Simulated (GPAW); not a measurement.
## zigzag Fe chain, bond 2.597 A: from the magnetic state to anisotropy

Wanted: anisotropy for zigzag Fe chain, bond 2.597 A, with the cost of each step.

Method: PBE; plane waves with GPAW's PAW setups, scalar-relativistic, in GPAW 26.7.0.

### 1. Starting point

The cell holds 2 atoms: 2 Fe. Its edges and angles: a = 12.000 Å, b = 12.000 Å, c = 3.116 Å, α = 90.0°, β = 90.0°, γ = 90.0°. model lattice. Vacuum lies along a and b. The structure's axis is c.

### 2. Self-consistent state

All later steps read the density of this run.

order1.py

```python
import json
import numpy as np
from ase import Atoms
from ase.parallel import paropen, parprint
from gpaw import GPAW

atoms = Atoms(['Fe', 'Fe'],
    cell=[[12.0, 0.0, 0.0],
         [0.0, 12.0, 0.0],
         [0.0, 0.0, 3.1164]],
    scaled_positions=[[0.41343333, 0.5, 0.0],
         [0.58656667, 0.5, 0.5]],
    pbc=True,
    magmoms=[2.8, 2.8])
atoms.calc = GPAW(mode={'name': 'pw', 'ecut': 550},
    xc='PBE',
    kpts={'size': (1, 1, 10), 'gamma': True},
    occupations={'name': 'fermi-dirac', 'width': 0.1},
    convergence={'density': 1e-05, 'energy': 1e-05},
    maxiter=200,
    symmetry={'tolerance': 1e-4},
    txt='order1.txt')
e = atoms.get_potential_energy(force_consistent=True)
res = {'free_energy': e, 'energy_sigma0': atoms.get_potential_energy(), 'fermi_energy': atoms.calc.get_fermi_level()}
res['moments'] = atoms.get_magnetic_moments().tolist()
res['total'] = atoms.get_magnetic_moment()
parprint('site moments (muB):', np.round(res['moments'], 3))
parprint(f"total moment: {res['total']:.3f} muB")
parprint(f'free energy: {e:.6f} eV')
atoms.calc.write('order1.gpw')
with paropen('results.json', 'w') as f:
    json.dump(res, f)
```

Launch:

```sh
$ OMP_NUM_THREADS=1 python3 order1.py > order1.log
```

Output:

```text
site moments (muB): [3.093 3.093]
total moment: 6.825 muB
free energy: -12.479935 eV

--- order1.txt ---
Input parameters:
  mode=PW(ecut=550),
  convergence={'density': 1e-05, 'energy': 1e-05},
  kpts=MonkhorstPack(size=(1, 1, 10), gamma=True),
  maxiter=200,
  occupations=Occupations(name='fermi-dirac', width=0.1),
  symmetry=Symmetry(tolerance=0.0001),
  xc=XC(name='PBE')

Diagonalizing LCAO Hamiltonian
Converting LCAO to pw mode
        .----------------------------.
       /|                            |
      / |                            |
     /  |                            |
    /   .----------------------------.
   /   /                            /
  /   /               Fe           /
 *   /                            /
 |  /           Fe               /
 | /                            /
 |/                            /
 *----------------------------*

Atoms  # Å, Bohr magnetons
|   | symbol |        x |        y |        z |    initial magnetic moments |
|---|--------|----------|----------|----------|-----------------------------|
| 0 |     Fe | 4.961200 | 6.000000 | 0.000000 | ( 0.0000,  0.0000,  2.8000) |
| 1 |     Fe | 7.038800 | 6.000000 | 1.558200 | ( 0.0000,  0.0000,  2.8000) |

Unit cell  # Å
| periodic |         x |         y |        z |   lengths |    angles |
|----------|-----------|-----------|----------|-----------|-----------|
|      yes | 12.000000 |  0.000000 | 0.000000 | 12.000000 | 90.000000 |
|      yes |  0.000000 | 12.000000 | 0.000000 | 12.000000 | 90.000000 |
|      yes |  0.000000 |  0.000000 | 3.116400 |  3.116400 | 90.000000 |

Number of symmetries: 4

BZ-sampling:
  Number of BZ points: 10
  Number of IBZ points: 6

  Monkhorst-Pack size: [1, 1, 10]
  Monkhorst-Pack shift: [0.0, 0.0, 0.05]

Plane wave coefficients: 13236
Cutoff: 550.0 eV

Spin-components: 2 (collinear spins)
Bands:           17
Projectors:      12
Spin-degeneracy: 1
Datatype:        complex128

Parallelization:
  kpt:    1
  domain: 1
  band:   1

Density:
  Valence electrons: 16.0
  Components: 2
  Grid points: [70 70 18]
  Charge: 0.0  # |e|

Potential:
  Grid points: [70 70 18]

[... setups left out ...]
Reference energy: -69238.909200  # eV

eigensolver:
  PPCG
  Converge bands: occupied
  niter=2

density mixing:
  MSR1-Mixer
  Pratt-step length: 0.05
  Maximum mixing coefficient: 0.75
  Old densities: 10
  SVD Regularization: 0.005
  Good broyden scale: 1.0
  Trust region scale: 1.0
  Backstep threshold: 4.0
  History deletion threshold: 6.0
  Fourier metric: weight=20.0, sigma=0.015

occupation numbers:
  Fermi-Dirac:
    width: 0.1000  # eV

poisson solver:
  ecut: 4400.0  # eV

xc functional:
  name: PBE with 2 nearest neighbor stencil

convergence criteria:
- Maximum integral of absolute [dens]ity change: 1e-05 electrons / valence electron
- Maximum [total energy] change in last 3 cyles: 1e-05 eV / valence electron
- Maximum integral of absolute [eigenst]ate change: 4e-08 eV^2 / valence electron
maximum number of iterations: 200

SCF iterations
|iter     |      energy | eigst |  dens |  magmom |
|---------|-------------|-------|-------|---------|
|iter:   1|       0s |  -13.938240 | -0.04 |       |  +5.6099|
|iter:   2|       4s |  -13.227551 | -1.32 | -0.63 |  +5.6177|
|iter:   3|       7s |  -12.316232 | -0.25 | -0.68 |  +5.7241|
|iter:   4|      11s |  -12.267718 | -1.00 | -0.83 |  +6.0281|
|iter:   5|      14s |  -14.152675 | -1.05 | -1.02 |  +6.3290|
|iter:   6|      17s |  -12.372513 | -1.19 | -0.39 |  +6.3471|
|iter:   7|      21s |  -12.432100 | -1.91 | -1.11 |  +6.7265|
|iter:   8|      24s |  -12.412262 | -2.47 | -1.18 |  +6.7038|
|iter:   9|      28s |  -12.420680 | -3.07 | -1.69 |  +6.7830|
|iter:  10|      31s |  -12.425861 | -3.23 | -1.91 |  +6.8181|
|iter:  11|      34s |  -12.426749 | -3.98 | -2.42 |  +6.8252|
|iter:  12|      37s |  -12.427016 | -4.76 | -2.63 |  +6.8251|
|iter:  13|      40s |  -12.427106 | -5.35 | -3.09 |  +6.8251|
|iter:  14|      42s |  -12.427140c| -5.89 | -3.37 |  +6.8255|
|iter:  15|      45s |  -12.427138c| -6.57 | -3.70 |  +6.8251|
|iter:  16|      48s |  -12.427151c| -6.74 | -4.07 |  +6.8252|
|iter:  17|      50s |  -12.427149c| -7.58c| -4.36 |  +6.8251|
|iter:  18|      52s |  -12.427149c| -7.85c| -4.83 |  +6.8251|
|iter:  19|      53s |  -12.427148c| -8.19c| -5.03c|  +6.8251|

Converged in 19 steps
Energy contributions relative to reference atoms: (reference = -69238.909200)

Energy contributions:
  Kinetic:          20.414313
  Coulomb:         -16.882327
  Zero:             -0.082634
  External:          0.000000
  Xc:              -15.823713
  Entropy:          -0.105573
  Spinorbit:         0.000000
  ----------------------------
  Free energy:     -12.479935
  Extrapolated:    -12.427148

dipole moment: (-0.000118, -0.000118, -7.514751)  # |e|*Ang

Total magnetic moment: (0.000000, 0.000000, 6.825065)

Local magnetic moments
|        x |        y |        z |
|----------|----------|----------|
| 0.000000 | 0.000000 | 3.093473 |  # Fe   0
| 0.000000 | 0.000000 | 3.093472 |  # Fe   1

Fermi level: -2.842
Eigenvalues  # (at kpt = [0.000, 0.000, 0.000])
| band index |      eig [eV] | occ [0-1] |      eig [eV] | occ [0-1] |
|------------|---------------|-----------|---------------|-----------|
|          0 |        -7.176 |     1.000 |        -6.573 |     1.000 |
|          1 |        -6.480 |     1.000 |        -4.280 |     1.000 |
|          2 |        -5.961 |     1.000 |        -3.450 |     0.998 |
|          3 |        -5.893 |     1.000 |        -3.089 |     0.922 |
|          4 |        -5.680 |     1.000 |        -2.869 |     0.566 |
|          5 |        -5.615 |     1.000 |        -2.471 |     0.024 |
|          6 |        -5.379 |     1.000 |        -2.379 |     0.010 |
|          7 |        -5.345 |     1.000 |        -2.364 |     0.008 |
|          8 |        -5.267 |     1.000 |        -2.092 |     0.001 |
|          9 |        -5.094 |     1.000 |        -2.082 |     0.001 |
|         10 |        -4.477 |     1.000 |        -2.077 |     0.000 |
|         11 |        -4.000 |     1.000 |        -1.510 |     0.000 |
|         12 |        -2.042 |     0.000 |        -1.491 |     0.000 |
|         13 |        -1.220 |     0.000 |        -0.605 |     0.000 |
|         14 |         0.235 |     0.000 |         0.697 |     0.000 |
|         15 |         0.566 |     0.000 |         0.913 |     0.000 |
|         16 |         1.258 |     0.000 |         1.481 |     0.000 |

No gap
No difference between direct/indirect transitions
```

Wall time 60 s (1 MPI rank of Intel Xeon 6975P-C (Granite Rapids), shared host); peak memory 0.41 GiB.

Numbers from this step:

```yaml
magnetization: 6.825 μB
final_state: ferromagnetic
largest_moment: 3.093 μB
```

After 19 cycles the largest moment stands at 3.09 μB.

### 3. More states at fixed density

The steps that follow sum over empty states, which the ground-state run does not converge; 22 states a spin are converged here at the frozen density and written with their wave functions.

It starts from the saved density of the lowest of the states tried.

nscf.py

```python
from gpaw import GPAW

calc = GPAW('order1.gpw').fixed_density(
    kpts={'size': (1, 1, 16), 'gamma': True},
    nbands=26,
    convergence={'bands': 22, 'eigenstates': 1e-9},
    eigensolver='ppcg',
    parallel={'domain': 1},
    txt='nscf.txt')
calc.write('nscf.gpw', mode='all')
```

Launch:

```sh
$ OMP_NUM_THREADS=1 python3 nscf.py > nscf.log
```

Output:

```text
Input parameters:
  mode=PW(ecut=550),
  convergence={'bands': 22, 'eigenstates': 1e-09},
  eigensolver=PPCG(niter=2, min_niter=1, max_buffer_mem=209715200, blocksize=None, rr_modulo=5, include_cg=True, promote_inner_dtype=False, tolerances=None),
  gpts=array([70, 70, 18]),
  kpts=MonkhorstPack(size=(1, 1, 16), gamma=True),
  maxiter=200,
  nbands=26,
  occupations=Occupations(name='fermi-dirac', width=0.1),
  parallel={'domain': 1},
  symmetry=Symmetry(tolerance=0.0001),
  xc=XC(name='PBE')
```

Elapsed: 97 s, on 1 MPI rank; peak memory 0.49 GiB.

### 4. Energy against the direction of the moments

Spin–orbit coupling is added in the basis of the saved states for each direction of the moments. The change in the band energy is the anisotropy energy, with no new self-consistent run.

anisotropy.py

```python
import json
import numpy as np
from ase.parallel import paropen, parprint
from gpaw import GPAW
from gpaw.spinorbit import soc_eigenstates

calc = GPAW('nscf.gpw')
angles = [[0.0, 0.0], [90.0, 0.0], [90.0, 90.0], [15.0, 0.0], [30.0, 0.0], [45.0, 0.0], [60.0, 0.0], [75.0, 0.0]]  # theta, phi in degrees
res = {'rows': []}
for scale in [1.0, 0.5, 2.0]:
    e0 = None
    for theta, phi in angles:
        soc = soc_eigenstates(calc, n2=22, scale=scale, theta=theta, phi=phi)
        e = soc.calculate_band_energy()
        e0 = e if e0 is None else e0
        orbital = soc.get_orbital_magnetic_moments()
        res['rows'].append([scale, theta, phi, 1000 * (e - e0), orbital.tolist()])
        parprint(f'scale {scale} theta {theta:6.1f} phi {phi:6.1f}  dE = {1000 * (e - e0):9.4f} meV  |L| =', np.round(np.linalg.norm(orbital, axis=1), 4))
with paropen('results.json', 'w') as f:
    json.dump(res, f)
```

Launch:

```sh
$ OMP_NUM_THREADS=1 python3 anisotropy.py > anisotropy.log
```

Output:

```text
scale 1.0 theta    0.0 phi    0.0  dE =    0.0000 meV  |L| = [0.1239 0.1239]
scale 1.0 theta   90.0 phi    0.0  dE =    0.3444 meV  |L| = [0.1225 0.1225]
scale 1.0 theta   90.0 phi   90.0  dE =   -0.9209 meV  |L| = [0.1279 0.1279]
scale 1.0 theta   15.0 phi    0.0  dE =    0.0242 meV  |L| = [0.1238 0.1238]
scale 1.0 theta   30.0 phi    0.0  dE =    0.0893 meV  |L| = [0.1235 0.1235]
scale 1.0 theta   45.0 phi    0.0  dE =    0.1765 meV  |L| = [0.1231 0.1231]
scale 1.0 theta   60.0 phi    0.0  dE =    0.2615 meV  |L| = [0.1227 0.1227]
scale 1.0 theta   75.0 phi    0.0  dE =    0.3224 meV  |L| = [0.1226 0.1225]
scale 0.5 theta    0.0 phi    0.0  dE =    0.0000 meV  |L| = [0.0621 0.0621]
scale 0.5 theta   90.0 phi    0.0  dE =    0.0865 meV  |L| = [0.0614 0.0614]
scale 0.5 theta   90.0 phi   90.0  dE =   -0.2356 meV  |L| = [0.0641 0.0641]
scale 0.5 theta   15.0 phi    0.0  dE =    0.0059 meV  |L| = [0.0621 0.0621]
scale 0.5 theta   30.0 phi    0.0  dE =    0.0218 meV  |L| = [0.0619 0.0619]
scale 0.5 theta   45.0 phi    0.0  dE =    0.0435 meV  |L| = [0.0618 0.0618]
scale 0.5 theta   60.0 phi    0.0  dE =    0.0651 meV  |L| = [0.0616 0.0616]
scale 0.5 theta   75.0 phi    0.0  dE =    0.0808 meV  |L| = [0.0615 0.0615]
scale 2.0 theta    0.0 phi    0.0  dE =    0.0000 meV  |L| = [0.2462 0.2462]
scale 2.0 theta   90.0 phi    0.0  dE =    1.3682 meV  |L| = [0.2431 0.2431]
scale 2.0 theta   90.0 phi   90.0  dE =   -3.4881 meV  |L| = [0.2536 0.2536]
scale 2.0 theta   15.0 phi    0.0  dE =    0.1075 meV  |L| = [0.2457 0.2457]
scale 2.0 theta   30.0 phi    0.0  dE =    0.3893 meV  |L| = [0.2446 0.2446]
scale 2.0 theta   45.0 phi    0.0  dE =    0.7463 meV  |L| = [0.2436 0.2436]
scale 2.0 theta   60.0 phi    0.0  dE =    1.0722 meV  |L| = [0.2431 0.2431]
scale 2.0 theta   75.0 phi    0.0  dE =    1.2918 meV  |L| = [0.243 0.243]
```

Elapsed: 3.6 s, on 1 MPI rank; peak memory 0.23 GiB.

Directions, in the order of the table: z (the chain axis); x; y; 0.17 of the way from z (the chain axis) to x; 0.33 of the way from z (the chain axis) to x; 0.50 of the way from z (the chain axis) to x; 0.67 of the way from z (the chain axis) to x; 0.83 of the way from z (the chain axis) to x.

Theta from the Cartesian z axis, phi from x; spin up lies along the direction. Anisotropy, by row:

| spin-orbit scale | theta (degrees) | phi (degrees) | band energy less the first direction's (meV a cell) | orbital moment of atom 1 along the direction (μB) | sum of orbital moments along the direction (μB a cell) |
| --- | --- | --- | --- | --- | --- |
| 1 | 0 | 0 | 0 | 0.1239 | 0.2478 |
| 1 | 90 | 0 | 0.3444 | 0.1225 | 0.245 |
| 1 | 90 | 90 | -0.9209 | 0.1279 | 0.2557 |
| 1 | 15 | 0 | 0.02416 | 0.1238 | 0.2476 |
| 1 | 30 | 0 | 0.08935 | 0.1235 | 0.2469 |
| 1 | 45 | 0 | 0.1765 | 0.1231 | 0.2461 |
| 1 | 60 | 0 | 0.2615 | 0.1227 | 0.2455 |
| 1 | 75 | 0 | 0.3224 | 0.1226 | 0.2451 |
| 0.5 | 0 | 0 | 0 | 0.06213 | 0.1243 |
| 0.5 | 90 | 0 | 0.08649 | 0.06143 | 0.1229 |
| 0.5 | 90 | 90 | -0.2356 | 0.06412 | 0.1282 |
| 0.5 | 15 | 0 | 0.005864 | 0.06208 | 0.1242 |
| 0.5 | 30 | 0 | 0.02183 | 0.06194 | 0.1239 |
| 0.5 | 45 | 0 | 0.04352 | 0.06176 | 0.1235 |
| 0.5 | 60 | 0 | 0.06507 | 0.06159 | 0.1232 |
| 0.5 | 75 | 0 | 0.08076 | 0.06147 | 0.1229 |
| 2 | 0 | 0 | 0 | 0.2462 | 0.4924 |
| 2 | 90 | 0 | 1.368 | 0.2431 | 0.4861 |
| 2 | 90 | 90 | -3.488 | 0.2536 | 0.5073 |
| 2 | 15 | 0 | 0.1075 | 0.2457 | 0.4915 |
| 2 | 30 | 0 | 0.3893 | 0.2446 | 0.4893 |
| 2 | 45 | 0 | 0.7463 | 0.2436 | 0.4872 |
| 2 | 60 | 0 | 1.072 | 0.2431 | 0.4861 |
| 2 | 75 | 0 | 1.292 | 0.243 | 0.486 |

### 5. Results

```
state                              : ferromagnetic
largest site moment                : 3.09 μB
spread of the directions' energies : 1.27 meV a cell
easiest direction tried            : y
```

In words: About the ferromagnetic state the directions differ by 1.27 meV a cell, with y easiest. The anisotropy comes from the force theorem at a frozen potential; it needs a check on a finer mesh, and shape anisotropy is not in it. Doubling the coupling multiplies the difference between the first two directions by 4.0; second-order perturbation theory gives 4.

[Logs and program files are shortened in this print: banners, set-up blocks, solver, clock and traceback lines can be left out without a mark of their own.]

[Logs are printed without paths, hosts, clocks, repeated set-up lines and the standing remarks that a program may print on its own settings, such as how far it seeks lower states.]

[Hosts, paths, dates, database ids (printed as entryN), source tags and the programs' standing remarks are cut or masked in the printed files.]

[Where a cell is said to come from a database of computed structures, the database is the Materials Project.]
